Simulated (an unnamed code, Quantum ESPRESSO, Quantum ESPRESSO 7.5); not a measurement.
# Al(100), 3 layers, 2×2 cell, Au on a top site: simulated STM images

Aim: filled- and empty-state images of Al(100), 3 layers, 2×2 cell, Au on a top site in the Tersoff-Hamann picture.

Calculated with Quantum ESPRESSO 7.5; plane-wave DFT, PBE, GBRV ultrasoft pseudopotentials (geometry and cross-check by the unnamed code with PAW datasets; geometry under PBE).

### 1. The structure

The cell holds 13 atoms: 12 Al and 1 Au. Its edges and angles: a = 5.728 Å, b = 5.728 Å, c = 21.050 Å, α = 90.0°, β = 90.0°, γ = 90.0°. It derives from Al. Vacuum lies along c.

### 2. Relaxation with the unnamed code

The geometry comes first, from a plane-wave PAW code, so that the later runs on this slab share one structure.

Contents of input.yaml:

```yaml
crystal:
  lattice:
    - [5.7275649276, 0.0, 0.0]
    - [0.0, 5.7275649276, 0.0]
    - [0.0, 0.0, 21.05]
  atoms:
    - { symbol: Al, position: [0.0, 0.0, 0.3562945368] }
    - { symbol: Al, position: [0.0, 0.5, 0.3562945368] }
    - { symbol: Al, position: [0.5, 0.0, 0.3562945368] }
    - { symbol: Al, position: [0.5, 0.5, 0.3562945368] }
    - { symbol: Al, position: [0.25, 0.25, 0.4524940618] }
    - { symbol: Al, position: [0.25, 0.75, 0.4524940618] }
    - { symbol: Al, position: [0.75, 0.25, 0.4524940618] }
    - { symbol: Al, position: [0.75, 0.75, 0.4524940618] }
    - { symbol: Al, position: [0.0, 0.0, 0.5486935867] }
    - { symbol: Al, position: [0.0, 0.5, 0.5486935867] }
    - { symbol: Al, position: [0.5, 0.0, 0.5486935867] }
    - { symbol: Al, position: [0.5, 0.5, 0.5486935867] }
    - { symbol: Au, position: [0.0, 0.0, 0.670783848] }
kpoints:
  mp_grid: { grid: [4, 4, 1] }
hamiltonian:
  xc: pbe
scf:
  occupations: { method: fermi_dirac, width: 0.05 }
  convergence: { dr2_threshold: 1.0e-08 }
relax:
  f_tol: 0.02
  constraints: [{ sites: [0, 1, 2, 3] }]
output:
  write_potential: true
  write_density: true
  volumetric_format: npy
```

The run is started by

```sh
dft run input.yaml --threads 4 --pin off --max-ram 8192MiB --backend cpu --events-out ev --progress --plain --runs-dir out
```

Numbers of over 12 decimals in the logs are rounded to 6 here.

The program printed:

```text
Engine: dft, aarch64-unknown-linux-gnu
Pseudopotentials: kind: paw
Pseudopotential: Al, paw, valence charge 3, recommended cutoff 420 eV (normal), Al.paw
Pseudopotential: Au, paw, valence charge 19, recommended cutoff 420 eV (normal), Au.paw
Functional definition: PBE
  parameter kappa = 0.804
  parameter beta = 0.066725
  exchange = pbe_x(kappa = kappa, mu = beta*pi^2/3)
  correlation = pbe_c(beta = beta)
Crystal: 13 atoms, lattice volume = 690.545 Å³
Basis set: ecut = 420 eV, 13547 PW (Γ), exchange–correlation on 80×80×288 points (8 copies of the dense FFT grid, shifted against one another)
Bands: 41, of which v1, the nominal top of the filled ones, is band 28 counted from 1 (27 counted from 0)
Symmetry: 8 space group operations
Space group: P4mm (ITA 99), of the structure as read, at distance tolerance 8.8e-5 Å
k-points: 6 of 16
Non-local potential: Al, projectors of the file, l = 0: 2, l = 1: 2, l = 2: 1
Non-local potential: Au, projectors of the file, l = 0: 3, l = 1: 2, l = 2: 2, l = 3: 1
PAW form: soft (Blöchl's): semilocal exchange-correlation on the pseudo side does not see the compensation charge
PAW one-centre angular grid: Al, 110 points (default); XC on 64 Gauss nodes
PAW one-centre angular grid: Au, 590 points (default); XC on 64 Gauss nodes
Initial density: superposition of atomic densities (neutral atoms: chi_scale 0, normalization atom), corrected by the library's trained network
Initial wavefunctions: pseudopotential atomic-orbital guess
Functional: x = pbe(κ = 0.804, μ = 0.219515), c = pbe(β = 0.066725)
SCF iter   1: F=—  HF=-19594.414064 eV  |F-HF|=—  |Δ(HF+E_count)|=         —  Δρ=3.12e-3  dr2=8.25e-1  ethr=1.77e-3  ⟨swp⟩=9.7  Hψ=1373  notcnv=0  defer=5
preconditioner: auto → LDOS  [metal: Δε(μ)=0.007 eV  Ē_g=5.666 eV  σ=0.050 eV  W_gap=0.03  n_scr=66 (ndim 8)  ℏωp=9.7 eV  f_vac=0.527  D(μ)=8.09/eV (n_scr^D=36)  β→1.0]
SCF iter   2: F=—  HF=-19594.332368 eV  |F-HF|=—  |Δ(HF+E_count)|=   8.17e-2  Δρ=1.93e-3  dr2=9.94e-2  ethr=1.50e-3  ⟨swp⟩=2.5  Hψ=360  notcnv=0  defer=21
SCF iter   3: F=—  HF=-19594.327848 eV  |F-HF|=—  |Δ(HF+E_count)|=   4.52e-3  Δρ=4.61e-4  dr2=1.55e-2  ethr=1.81e-4  ⟨swp⟩=2.5  Hψ=365  notcnv=0  defer=22
SCF iter   4: F=—  HF=-19594.327175 eV  |F-HF|=—  |Δ(HF+E_count)|=   6.73e-4  Δρ=2.59e-4  dr2=2.17e-3  ethr=2.82e-5  ⟨swp⟩=1.8  Hψ=297  notcnv=0  defer=22
SCF iter   5: F=—  HF=-19594.326962 eV  |F-HF|=—  |Δ(HF+E_count)|=   2.13e-4  Δρ=1.05e-4  dr2=2.55e-4  ethr=3.95e-6  ⟨swp⟩=2.2  Hψ=318  notcnv=0  defer=22
SCF iter   6: F=—  HF=-19594.326943 eV  |F-HF|=—  |Δ(HF+E_count)|=   1.95e-5  Δρ=4.22e-5  dr2=4.10e-5  ethr=4.64e-7  ⟨swp⟩=2.2  Hψ=323  notcnv=0  defer=22
SCF iter   7: F=—  HF=-19594.327707 eV  |F-HF|=—  |Δ(HF+E_count)|=   7.64e-4  Δρ=1.78e-5  dr2=8.16e-6  ethr=7.45e-8  ⟨swp⟩=2.2  Hψ=349  notcnv=0  defer=22
SCF iter   8: F=—  HF=-19594.327693 eV  |F-HF|=—  |Δ(HF+E_count)|=   1.35e-5  Δρ=5.59e-6  dr2=7.14e-7  ethr=1.48e-8  ⟨swp⟩=2.3  Hψ=390  notcnv=0  defer=22
SCF iter   9: F=—  HF=-19594.327694 eV  |F-HF|=—  |Δ(HF+E_count)|=   6.80e-7  Δρ=2.14e-6  dr2=1.31e-7  ethr=1.30e-9  ⟨swp⟩=2.0  Hψ=317  notcnv=0  defer=22
SCF iter  10: F=—  HF=-19594.327694 eV  |F-HF|=—  |Δ(HF+E_count)|=   3.36e-8  Δρ=6.49e-7  dr2=1.11e-8  ethr=2.37e-10  ⟨swp⟩=2.2  Hψ=326  notcnv=0  defer=22
SCF iter  11: F=-19594.327694 eV  HF=-19594.327694 eV  |F-HF|=3.89e-10  |Δ(HF+E_count)|=   9.20e-9  Δρ=1.90e-7  dr2=8.10e-10  ethr=1.82e-11  ⟨swp⟩=9.7  Hψ=1556  notcnv=0
SCF 1 converged in 11 iterations: F = -19594.327694 eV  dr2 = 8.10e-10
  greatest PAW one-centre occupation: 1.000 electrons in one spin orbital (limit 2), on the Au atom at site 12 (counted from 0), in its partial waves of l = 0
relax step   1: F+E_penalty+E_count = -19594.32769419 eV  Δ(F+E_penalty+E_count) = +0.000e0 eV  max|allowed force component| = 1.355e0 eV/Å  Δτ_max = 0.0000 Å  (11 SCF iters, accepted)
Initial density: handed on by an earlier stage of this run
Initial wavefunctions: those handed on with the density
iter 1 solved again at ethr=9.44e-4 eV; its pass at ethr=3.10e-3 eV (dr2=5.19e-1 eV) is discarded
SCF iter   1: F=—  HF=-19594.586456 eV  |F-HF|=—  |Δ(HF+E_count)|=         —  Δρ=4.47e-3  dr2=5.27e-1  ethr=9.44e-4  ⟨swp⟩=1.0  Hψ=916  notcnv=0  defer=20
preconditioner: auto → LDOS  [metal: Δε(μ)=0.008 eV  Ē_g=5.721 eV  σ=0.050 eV  W_gap=0.04  n_scr=66 (ndim 8)  ℏωp=9.7 eV  f_vac=0.530  D(μ)=7.99/eV (n_scr^D=36)  β→1.0]
SCF iter   2: F=—  HF=-19594.540895 eV  |F-HF|=—  |Δ(HF+E_count)|=   4.56e-2  Δρ=2.65e-3  dr2=6.46e-2  ethr=9.44e-4  ⟨swp⟩=2.2  Hψ=364  notcnv=0  defer=20
SCF iter   3: F=—  HF=-19594.531668 eV  |F-HF|=—  |Δ(HF+E_count)|=   9.23e-3  Δρ=1.34e-3  dr2=2.52e-2  ethr=1.17e-4  ⟨swp⟩=2.3  Hψ=505  notcnv=0  defer=23
SCF iter   4: F=—  HF=-19594.527287 eV  |F-HF|=—  |Δ(HF+E_count)|=   4.38e-3  Δρ=3.99e-4  dr2=3.19e-3  ethr=4.58e-5  ⟨swp⟩=2.0  Hψ=288  notcnv=0  defer=23
SCF iter   5: F=—  HF=-19594.526855 eV  |F-HF|=—  |Δ(HF+E_count)|=   4.31e-4  Δρ=9.63e-5  dr2=2.21e-4  ethr=5.79e-6  ⟨swp⟩=2.5  Hψ=356  notcnv=0  defer=23
SCF iter   6: F=—  HF=-19594.526840 eV  |F-HF|=—  |Δ(HF+E_count)|=   1.56e-5  Δρ=3.73e-5  dr2=1.99e-5  ethr=4.01e-7  ⟨swp⟩=2.2  Hψ=330  notcnv=0  defer=23
SCF iter   7: F=—  HF=-19594.527588 eV  |F-HF|=—  |Δ(HF+E_count)|=   7.48e-4  Δρ=1.40e-5  dr2=2.48e-6  ethr=3.62e-8  ⟨swp⟩=2.0  Hψ=375  notcnv=0  defer=23
SCF iter   8: F=—  HF=-19594.527584 eV  |F-HF|=—  |Δ(HF+E_count)|=   4.30e-6  Δρ=3.37e-6  dr2=1.97e-7  ethr=4.51e-9  ⟨swp⟩=2.8  Hψ=436  notcnv=0  defer=23
SCF iter   9: F=—  HF=-19594.527584 eV  |F-HF|=—  |Δ(HF+E_count)|=   5.05e-8  Δρ=1.13e-6  dr2=3.72e-8  ethr=3.58e-10  ⟨swp⟩=2.3  Hψ=319  notcnv=0  defer=23
SCF iter  10: F=-19594.527584 eV  HF=-19594.527584 eV  |F-HF|=7.13e-10  |Δ(HF+E_count)|=   2.68e-8  Δρ=4.91e-7  dr2=2.47e-9  ethr=1.82e-11  ⟨swp⟩=9.5  Hψ=1553  notcnv=0
SCF 2 converged in 10 iterations: F = -19594.527584 eV  dr2 = 2.47e-9
relax step   2: F+E_penalty+E_count = -19594.52758379 eV  Δ(F+E_penalty+E_count) = -1.999e-1 eV  max|allowed force component| = 8.030e-1 eV/Å  Δτ_max = 0.1945 Å  (10 SCF iters, accepted)
iter 1 solved again at ethr=9.68e-4 eV; its pass at ethr=3.10e-3 eV (dr2=5.32e-1 eV) is discarded
SCF iter   1: F=—  HF=-19594.711202 eV  |F-HF|=—  |Δ(HF+E_count)|=         —  Δρ=4.80e-3  dr2=5.31e-1  ethr=9.68e-4  ⟨swp⟩=1.0  Hψ=938  notcnv=0  defer=24
preconditioner: auto → LDOS  [metal: Δε(μ)=0.031 eV  Ē_g=5.813 eV  σ=0.050 eV  W_gap=0.15  n_scr=66 (ndim 8)  ℏωp=9.7 eV  f_vac=0.536  D(μ)=6.97/eV (n_scr^D=28)  β→1.0]
SCF iter   2: F=—  HF=-19594.663251 eV  |F-HF|=—  |Δ(HF+E_count)|=   4.80e-2  Δρ=2.62e-3  dr2=6.21e-2  ethr=9.65e-4  ⟨swp⟩=2.3  Hψ=377  notcnv=0  defer=24
SCF iter   3: F=—  HF=-19594.655121 eV  |F-HF|=—  |Δ(HF+E_count)|=   8.13e-3  Δρ=1.35e-3  dr2=2.10e-2  ethr=1.13e-4  ⟨swp⟩=2.3  Hψ=512  notcnv=0  defer=22
SCF iter   4: F=—  HF=-19594.651238 eV  |F-HF|=—  |Δ(HF+E_count)|=   3.88e-3  Δρ=2.91e-4  dr2=2.27e-3  ethr=3.82e-5  ⟨swp⟩=2.3  Hψ=323  notcnv=0  defer=22
SCF iter   5: F=—  HF=-19594.651077 eV  |F-HF|=—  |Δ(HF+E_count)|=   1.61e-4  Δρ=9.68e-5  dr2=1.69e-4  ethr=4.12e-6  ⟨swp⟩=2.0  Hψ=313  notcnv=0  defer=22
SCF iter   6: F=—  HF=-19594.651066 eV  |F-HF|=—  |Δ(HF+E_count)|=   1.16e-5  Δρ=1.94e-5  dr2=5.28e-6  ethr=3.07e-7  ⟨swp⟩=2.2  Hψ=363  notcnv=0  defer=22
SCF iter   7: F=—  HF=-19594.651721 eV  |F-HF|=—  |Δ(HF+E_count)|=   6.55e-4  Δρ=1.18e-5  dr2=1.85e-6  ethr=9.60e-9  ⟨swp⟩=2.2  Hψ=400  notcnv=0  defer=22
SCF iter   8: F=—  HF=-19594.651720 eV  |F-HF|=—  |Δ(HF+E_count)|=   1.52e-7  Δρ=3.38e-6  dr2=1.37e-7  ethr=3.37e-9  ⟨swp⟩=2.7  Hψ=443  notcnv=0  defer=22
SCF iter   9: F=—  HF=-19594.651720 eV  |F-HF|=—  |Δ(HF+E_count)|=   8.39e-8  Δρ=9.05e-7  dr2=1.90e-8  ethr=2.50e-10  ⟨swp⟩=2.3  Hψ=376  notcnv=0  defer=22
SCF iter  10: F=-19594.651720 eV  HF=-19594.651720 eV  |F-HF|=1.80e-9  |Δ(HF+E_count)|=   2.56e-8  Δρ=2.90e-7  dr2=8.96e-10  ethr=1.82e-11  ⟨swp⟩=9.3  Hψ=1461  notcnv=0
SCF 3 converged in 10 iterations: F = -19594.651720 eV  dr2 = 8.96e-10
relax step   3: F+E_penalty+E_count = -19594.65172046 eV  Δ(F+E_penalty+E_count) = -1.241e-1 eV  max|allowed force component| = 4.739e-1 eV/Å  Δτ_max = 0.1948 Å  (10 SCF iters, accepted)
[...]
relax step   4: F+E_penalty+E_count = -19594.75543154 eV  Δ(F+E_penalty+E_count) = -1.037e-1 eV  max|allowed force component| = 1.699e-1 eV/Å  Δτ_max = 0.1992 Å  (9 SCF iters, accepted)
[...]
relax step   5: F+E_penalty+E_count = -19594.77336577 eV  Δ(F+E_penalty+E_count) = -1.793e-2 eV  max|allowed force component| = 5.819e-2 eV/Å  Δτ_max = 0.1400 Å  (9 SCF iters, accepted)
[...]
relax step   6: F+E_penalty+E_count = -19594.77503291 eV  Δ(F+E_penalty+E_count) = -1.667e-3 eV  max|allowed force component| = 5.727e-2 eV/Å  Δτ_max = 0.0309 Å  (7 SCF iters, accepted)
SCF iter   1: F=—  HF=-19594.775338 eV  |F-HF|=—  |Δ(HF+E_count)|=         —  Δρ=2.93e-4  dr2=9.09e-4  ethr=7.28e-6  ⟨swp⟩=2.2  Hψ=539  notcnv=0  defer=26
preconditioner: auto → LDOS  [metal: Δε(μ)=0.073 eV  Ē_g=5.993 eV  σ=0.050 eV  W_gap=0.32  n_scr=66 (ndim 8)  ℏωp=9.7 eV  f_vac=0.545  D(μ)=4.70/eV (n_scr^D=10)  β→1.0]
SCF iter   2: F=—  HF=-19594.775185 eV  |F-HF|=—  |Δ(HF+E_count)|=   1.53e-4  Δρ=2.08e-4  dr2=4.12e-4  ethr=1.65e-6  ⟨swp⟩=2.8  Hψ=534  notcnv=0  defer=26
SCF iter   3: F=—  HF=-19594.775115 eV  |F-HF|=—  |Δ(HF+E_count)|=   7.03e-5  Δρ=6.80e-5  dr2=4.36e-5  ethr=7.48e-7  ⟨swp⟩=2.0  Hψ=357  notcnv=0  defer=26
SCF iter   4: F=—  HF=-19594.775515 eV  |F-HF|=—  |Δ(HF+E_count)|=   4.00e-4  Δρ=1.09e-5  dr2=1.90e-6  ethr=7.93e-8  ⟨swp⟩=2.8  Hψ=409  notcnv=0  defer=26
SCF iter   5: F=—  HF=-19594.775512 eV  |F-HF|=—  |Δ(HF+E_count)|=   2.35e-6  Δρ=3.36e-6  dr2=1.35e-7  ethr=3.46e-9  ⟨swp⟩=2.0  Hψ=334  notcnv=0  defer=26
SCF iter   6: F=-19594.775513 eV  HF=-19594.775513 eV  |F-HF|=1.39e-8  |Δ(HF+E_count)|=   1.78e-7  Δρ=7.14e-7  dr2=4.73e-9  ethr=1.82e-11  ⟨swp⟩=8.2  Hψ=1744  notcnv=0
SCF 7 converged in 6 iterations: F = -19594.775513 eV  dr2 = 4.73e-9
relax step   7: F+E_penalty+E_count = -19594.77551268 eV  Δ(F+E_penalty+E_count) = -4.798e-4 eV  max|allowed force component| = 7.860e-3 eV/Å  Δτ_max = 0.0111 Å  (6 SCF iters, accepted)
NSCF: frozen V_eff on 6 k-points
the band table was solved once a step of the walk had ended and its energy, with any forces and stress, was formed, with the checks that follow a solve (1714 applications of the Hamiltonian). They found nothing against the state; the energy, forces and stress were not computed again (output.eigenvalues in the input reference)
WARN: The output density's exchange-correlation potential varies sharply where the density is thin. Do not read a vacuum level from v_tot or v_xc, or from such a field of the output density. On a cell that repeats whose density bears no net charge and no dipole along the vacuum's axis use v_es (v_loc + v_h of the components); under efield.dipole_correction with no amplitude use v_es + v_field, which holds any externa [...]
SCF converged after 6 iterations
Free energy (F): -19594.775513 eV
Harris-Foulkes:  -19594.775513 eV  (|F-HF|=1.39e-8)
Internal energy: -19594.736999 eV  (E = F + TS)
E sigma→0 (E₀):  -19594.756256 eV
Entropy (-TS):   -0.038514 eV (-2.963 meV/atom)
Fermi energy:    -0.177777 eV
--- Per-component energies (eV) ---
  E_band       = -735.217471
  E_kinetic    = 867.464497
  E_local      = -15012.483046  (includes V_loc(G=0)·N_el)
  E_nonlocal   = 201.309680
  E_hartree    = 7113.292787
  E_xc         = -695.785602
  E_vxc        = -610.055068  (∫ρ·V_xc dr)
  E_paw        = -15315.797717  (= ΣΔE_a)
  E_vpaw       = -408.043343  (= ΣTr[D̂ρ^β])
  E_aug_tail   = 0.001398  (compensation charges beyond the density's cutoff)
  E_ewald      = 3247.261005
  E_smearing   = -0.038514  (= −TS)
  E_closure    = 0.000000  (closes the sum)
  Σ components = -19594.775513   (vs F -19594.775513, Δ=0.00e0)
--- Forces (eV/Å), atoms counted from 1 ---
  atom   1  Al     0.00000000     0.00000000     0.07688048
  atom   2  Al     0.00000000     0.00000000     0.01257227
  atom   3  Al    -0.00000000     0.00000000     0.01257227
  atom   4  Al    -0.00000000     0.00000000    -0.10589707
  atom   5  Al    -0.00373183    -0.00373183    -0.00038346
  atom   6  Al    -0.00373183     0.00373183    -0.00038346
  atom   7  Al     0.00373183    -0.00373183    -0.00038346
  atom   8  Al     0.00373183     0.00373183    -0.00038346
  atom   9  Al     0.00000000     0.00000000     0.00162384
  atom  10  Al     0.00000000     0.00000000    -0.00023583
  atom  11  Al     0.00000000     0.00000000    -0.00023583
  atom  12  Al     0.00000000     0.00000000     0.00785985
  atom  13  Au    -0.00000000     0.00000000    -0.00363980
  max |Σ_I F_I| component: 3.36e-5 eV/Å
--- Band table (eV; the first three rows and the last of 6) ---
  k-point 0: bands = [... 24 lower, -1.0131, -0.7312, -0.6246, -0.1846, -0.1846, 0.2464, 0.2464, 0.2610, ... 9 higher]
  k-point 1: bands = [... 24 lower, -1.3404, -1.2969, -0.6159, 0.1166, 0.4624, 0.6134, 0.9201, 0.9714, ... 9 higher]
  k-point 2: bands = [... 24 lower, -0.9188, -0.7192, -0.6977, 0.1844, 0.2824, 1.0526, 1.1633, 1.2508, ... 9 higher]
  k-point 5: bands = [... 24 lower, -0.3565, -0.2054, 0.2313, 0.2313, 0.3093, 1.0277, 1.0575, 1.1539, ... 9 higher]
--- Relaxed structure (7 steps of the walk, 7 accepted, 0 SCFs on fresh bases) ---
  F+E_penalty+E_count = -19594.77551268 eV   max|allowed force component| = 7.860e-3 eV/Å
  atoms:
    - { symbol: Al, position: [0.0, 0.0, 0.3562945368] }
    - { symbol: Al, position: [0.0, 0.5, 0.3562945368] }
    - { symbol: Al, position: [0.5, 0.0, 0.3562945368] }
    - { symbol: Al, position: [0.5, 0.5, 0.3562945368] }
    - { symbol: Al, position: [0.255124, 0.255124, 0.447894] }
    - { symbol: Al, position: [0.255124, 0.744876, 0.447894] }
    - { symbol: Al, position: [0.744876, 0.255124, 0.447894] }
    - { symbol: Al, position: [0.744876, 0.744876, 0.447894] }
    - { symbol: Al, position: [0, 0.0, 0.526036] }
    - { symbol: Al, position: [0, 0.5, 0.542965] }
    - { symbol: Al, position: [0.5, 0.0, 0.542965] }
    - { symbol: Al, position: [0.5, 0.5, 0.544417] }
    - { symbol: Au, position: [0, 0.0, 0.637402] }
```

Run time: 22 s. Hardware: 4 threads of Arm Neoverse V2, shared host; peak memory 0.93 GiB; 82 s of CPU time.

Step by step:

| step | energy less that of the first step (eV) | largest force component (eV/Å) |
| --- | --- | --- |
| 1 | 0.0000 | 1.3546 |
| 2 | -0.1999 | 0.8030 |
| 3 | -0.3240 | 0.4739 |
| 4 | -0.4277 | 0.1699 |
| 5 | -0.4457 | 0.0582 |
| 6 | -0.4473 | 0.0573 |
| 7 | -0.4478 | 0.0079 |

The atoms that moved most (Å):

| atom | dx | dy | dz | length |
| --- | --- | --- | --- | --- |
| Au13 | 0.000 | 0.000 | -0.703 | 0.703 |
| Al9 | 0.000 | 0.000 | -0.477 | 0.477 |
| Al10 | 0.000 | 0.000 | -0.121 | 0.121 |
| Al11 | 0.000 | 0.000 | -0.121 | 0.121 |
| Al8 | -0.029 | -0.029 | -0.097 | 0.105 |
| Al6 | 0.029 | -0.029 | -0.097 | 0.105 |
| Al7 | -0.029 | 0.029 | -0.097 | 0.105 |
| Al5 | 0.029 | 0.029 | -0.097 | 0.105 |

The relaxation lowers the energy by 34 meV an atom. Held were the atoms numbered 1, 2, 3 and 4; the forces quoted are those on the free ones.

Numbers from this step:

| Property | Result |
| --- | --- |
| free energy | -19594.7755 eV |
| energy at zero smearing | -19594.7563 eV |
| smearing term TS | 0.03851 eV |
| Fermi energy | -0.1778 eV |
| symmetry operations | 8 |

(Part 1 of 4 ends here.)

[Logs are printed without paths, hosts, clocks, repeated set-up lines and the standing remarks that a program may print on its own settings, such as how far it seeks lower states.]

[Hosts, paths, dates, database ids (printed as entryN), source tags and the programs' standing remarks are cut or masked in the printed files.]

[Maps of the electrostatic potential energy from the unnamed code leave out the sawtooth potential of an applied field or a dipole correction, so their vacuum need not be flat; planar profiles and work functions include it.]
